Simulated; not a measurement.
# InH3 (model cell, started as ReO3 type): phonon inputs changed, part 2 of 2

Aim: a phonon run on InH3 (model cell, started as ReO3 type) at the usual settings, then tests of other inputs against it.

DFT PBEsol, scalar-relativistic, plane waves, PAW.

So far, highest frequency on the path or at a solved wavevector (cm⁻¹): step 3 (response at finite wavevector) 1676; step 5 (occupations Gaussian, smearing width 0.01 eV) 1673.

The structure was built from a prototype and need not be the compound's stable phase.

### 6. Test: Fermi-Dirac smearing 0.25 eV

The change under test: Fermi-Dirac smearing 0.25 eV. Smearing changes how the states near the Fermi level or the gap screen a displacement.

input.yaml

```yaml
crystal:
  lattice:
    - [3.8226931498, 0.0, 0.0]
    - [0.0, 3.8226931498, 0.0]
    - [0.0, 0.0, 3.8226931498]
  atoms:
    - { symbol: In, position: [0.0, 0.0, 0.0] }
    - { symbol: H, position: [0.5, 0.0, 0.0] }
    - { symbol: H, position: [0.0, 0.5, 0.0] }
    - { symbol: H, position: [0.0, 0.0, 0.5] }
kpoints:
  mp_grid: { grid: [10, 10, 10] }
hamiltonian:
  xc: pbesol
scf:
  occupations: { method: fermi_dirac, width: 0.25 }
output:
  eigenvalues: true
phonons:
  method: dfpt
  qmesh: [2, 2, 2]
  temperatures: { t_max: 1000, t_step: 50 }
  qpath:
    path:
      - [[0.0, 0.0, 0.0], [0.0, 0.5, 0.0], [0.5, 0.5, 0.0], [0.0, 0.0, 0.0], [0.5, 0.5, 0.5], [0.0, 0.5, 0.0]]
      - [[0.5, 0.5, 0.5], [0.5, 0.5, 0.0]]
    npoints: 10
```

Command:

```sh
dft run input.yaml --threads 4 --pin off --max-ram 7168MiB --backend cpu --events-out ev --progress --plain --runs-dir out
```

Numbers of over 12 decimals in the logs are rounded to 6 here.

What it wrote:

```text
band count auto-derived: 13 (N_el = 16.0; filled up to band 8; 12 by the electrons, moments and atoms)
[...]
Crystal: 4 atoms, lattice volume = 55.861 Å³
Basis set: ecut = 420 eV, 1045 PW (Γ), exchange–correlation on 54×54×54 points (8 copies of the dense FFT grid, shifted against one another)
Bands: 13, of which v1, the nominal top of the filled ones, is band 8 counted from 1 (7 counted from 0)
Symmetry: 48 space group operations
k-points: 56 of 1000
[...]
SCF iter   1: F=—  HF=-5571.089264 eV  |F-HF|=—  |Δ(HF+E_count)|=         —  Δρ=8.36e-3  dr2=2.38e-2  ethr=1.77e-3  ⟨swp⟩=5.3  Hψ=4131  notcnv=0
[...]
SCF iter   9: F=-5571.081345 eV  HF=-5571.081345 eV  |F-HF|=1.82e-12  |Δ(HF+E_count)|=  3.61e-10  Δρ=3.97e-8  dr2=9.43e-13  ethr=1.00e-12  ⟨swp⟩=4.8  Hψ=3491  notcnv=0
SCF 1 converged in 9 iterations: F = -5571.081345 eV  dr2 = 9.43e-13
[...]
SCF iter   5: F=-5571.081345 eV  HF=-5571.081345 eV  |F-HF|=1.82e-12  |Δ(HF+E_count)|=  7.28e-12  Δρ=1.77e-7  dr2=7.67e-12  ethr=1.00e-12  ⟨swp⟩=2.4  Hψ=1664  notcnv=0
SCF 2 converged in 5 iterations: F = -5571.081345 eV  dr2 = 7.67e-12
[...]
WARN: eigensolver did not converge in 3 slots of this pass, the one above among them; of largest residual over every band (k=3): 1 band(s) unlocked (lowest unlocked band 12, counted from 0; max residual 9.59e-5 eV among the unlocked bands, 9.59e-5 eV over every band); of lowest unlocked band (k=3): band 12
[...]
SCF converged after 9 iterations
Free energy (F): -5571.081345 eV
[...]
Internal energy: -5570.988487 eV  (E = F + TS)
E sigma→0 (E₀):  -5571.034916 eV
Entropy (-TS):   -0.092858 eV (-23.215 meV/atom)
Fermi energy:    2.890789 eV
[...]
--- Band table (eV; the first three rows and the last of 56) ---
  k-point 0: bands = [... 4 lower, -11.0686, -5.9816, 3.0244, 3.0244, 6.6615, 6.6615, 6.6615, 10.1413, ... 1 higher]
  k-point 1: bands = [... 4 lower, -11.0683, -5.8964, 2.3794, 3.0460, 6.7452, 6.7452, 7.0241, 10.5998, ... 1 higher]
  k-point 2: bands = [... 4 lower, -11.0678, -5.6422, 1.0823, 3.1051, 6.9815, 6.9815, 7.5953, 11.7520, ... 1 higher]
  k-point 55: bands = [... 4 lower, -11.1400, -0.9611, -0.9611, -0.9611, 0.5681, 8.3126, 8.3126, 8.3126, ... 1 higher]
[...]
ASR residual: 3.721e-5 → 0.000e0 eV/Å²; symmetrization residual: 9.906e-7 eV/Å²
  ASR residual per site (eV/Å²): 3.72e-5 2.97e-5 2.97e-5 2.97e-5
[...]
--- Phonons (arbitrary-q DFPT): 4 irreducible q on the 2×2×2 mesh ---
[...]
interpolated dispersion: 62 rows × 12 modes
[...]
```

Run time: 58 s. Hardware: 4 threads of Arm Neoverse V1, shared host; peak memory 0.68 GiB; 3.7 min of CPU time.

Numbers from this step:

```yaml
sum_rule_residual_before_enforcement: 3.72e-5 eV/Å²
lowest_frequency_on_the_path: -51.60 cm⁻¹
highest_frequency_on_the_path_or_at_a_solved_wavevector: 1652 cm⁻¹
lowest_optical_zone_centre_mode: 339.8 cm⁻¹
lowest_mode_on_the_q_mesh_acoustic_modes_at_gamma_apart: -51.6 cm⁻¹
```

Frequencies (cm⁻¹) solved at each irreducible wavevector; negative means imaginary. Frequencies by wavevector, by row:

| q in reciprocal lattice units | star | mode 1 | mode 2 | mode 3 | mode 4 | mode 10 | mode 11 | mode 12 |
| --- | --- | --- | --- | --- | --- | --- | --- | --- |
| 0 0 0 | 1 | 0 | 0 | 0 | 339.8 | 1513 | 1513 | 1513 |
| 0 0 -0.5 | 3 | 40.6 | 40.6 | 161.1 | 386.7 | 1380 | 1501 | 1501 |
| 0 -0.5 -0.5 | 3 | -51.6 | 49.4 | 162.8 | 162.8 | 972.9 | 1487 | 1562 |
| -0.5 -0.5 -0.5 | 1 | -10.3 | -10.3 | -10.3 | 171.5 | 1044 | 1044 | 1652 |

Patterns of degenerate modes are one choice out of their space. Modes at Γ, with each element's share of the kinetic energy:

```
mode  frequency (cm⁻¹)  symmetry  In %  H %
   1               0.0  acoustic    97    3
   2               0.0  acoustic    97    3
   3               0.0  acoustic    97    3
   4             339.8       T1u     2   98
   5             339.8       T1u     2   98
   6             339.8       T1u     2   98
   7             424.5       T2u     0  100
   8             424.5       T2u     0  100
   9             424.5       T2u     0  100
  10            1513.3       T1u     0  100
  11            1513.3       T1u     0  100
  12            1513.3       T1u     0  100
```

With Fermi-Dirac smearing 0.25 eV the modes on the same q mesh, paired by rank, move by up to 269.0 cm⁻¹.

### 7. What came out

```yaml
highest_optical_mode_at_the_zone_centre_no_lo_to_term_base: 1514 cm⁻¹
lowest_optical_zone_centre_mode_base: 337 cm⁻¹
highest_optical_mode_at_the_zone_centre_no_lo_to_term_gaussian_smearing_0p01_ev: 1513 cm⁻¹
lowest_optical_zone_centre_mode_gaussian_smearing_0p01_ev: 334 cm⁻¹
highest_optical_mode_at_the_zone_centre_no_lo_to_term_fermi_dirac_smearing_0p25_ev: 1513 cm⁻¹
lowest_optical_zone_centre_mode_fermi_dirac_smearing_0p25_ev: 340 cm⁻¹
```

In words: Of the tests that ran, the largest move (269.0 cm⁻¹) comes with Fermi-Dirac smearing 0.25 eV. With finite displacements in the unit cell alone the run was refused at the start: finite displacements without a supercell. With Gaussian smearing 0.01 eV the modes on the same q mesh, paired by rank, move by up to 177.2 cm⁻¹. With Fermi-Dirac smearing 0.25 eV the modes on the same q mesh, paired by rank, move by up to 269.0 cm⁻¹. The base run itself has imaginary modes: it ran to its end, but the structure is not a minimum. The q mesh stands for a supercell only 7.6 Å across, so branches between the solved wavevectors are rough. With no gap, or one that is small against the smearing, the frequencies hang on the k mesh and the smearing, most of all near Kohn anomalies. The starting cell was built on a prototype and not taken from a measurement, so the phase need not exist. These are harmonic frequencies at zero temperature: anharmonic shifts, linewidths and thermal expansion are left out.

[Logs are printed without paths, hosts, clocks, repeated set-up lines and the standing remarks that a program may print on its own settings, such as how far it seeks lower states.]

[Hosts, paths, dates, database ids (printed as entryN), source tags and the programs' standing remarks are cut or masked in the printed files.]
